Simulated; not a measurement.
G0W0 rungs for YAs (honeycomb monolayer).

The cell holds 2 atoms: 1 Y and 1 As. Its edges and angles: a = 4.699 Å, b = 4.699 Å, c = 23.200 Å, α = 90.0°, β = 90.0°, γ = 120.0°. Vacuum lies along c.

```xyz
2
Lattice="4.6985 0.0000 0.0000 -2.3493 4.0691 0.0000 0.0000 0.0000 23.2000" Properties=species:S:1:pos:R:3
Y     0.0000    2.7127   11.5993
As    2.3493    1.3564   11.6007
```

The structure was relaxed with PBE. The runs that relaxed it are not among those shown. PAW set soft_2, made with PBE.

Runs so far (start PBE, default PAW files, 6×6×1 mesh). Times are wall times on 8 threads of Arm Neoverse V1, shared host, good to a factor of about two.

| bands summed | cutoff (eV) | gap on the mesh (eV) | time |
| --- | --- | --- | --- |
| 109 | 21 | 2.658 | 14 s |
| 287 | 42 | 2.866 | 60 s |
| 602 | 70 | 3.045 | 4.4 min |

Question: What should the next rung give, with 1096 bands and screening to 105 eV, and where is the limit?

The error falls about as one over the bands when the cutoff rises with them. A line through the two highest rungs given predicts 3.119 eV; the run gave 3.159 eV, a miss of 0.039 eV, so the law fails here: the steps don't follow it yet. The two highest rungs put the limit near 3.297 eV, the pair below near 3.209 eV; neither can be trusted until a further rung is run.

Gaps are over the mesh's points; an edge off the mesh would be missed. Limits: not at the basis limit; coarse mesh for a sheet; no spin-orbit coupling.

[Paths, hosts, dates, memory and timing lines, banners, echoed tables and standing remarks are left out of the program output.]

[Logs are printed without paths, hosts, clocks, repeated set-up lines and the standing remarks that a program may print on its own settings, such as how far it seeks lower states.]

[Runs of the session that timed out or met a known fault of the program may be left out.]

[Cells called generated may have been cut or substituted from an entry of the Crystallography Open Database or the Materials Project.]

[Hosts, paths, dates, database ids (printed as entryN), source tags and the programs' standing remarks are cut or masked in the printed files.]
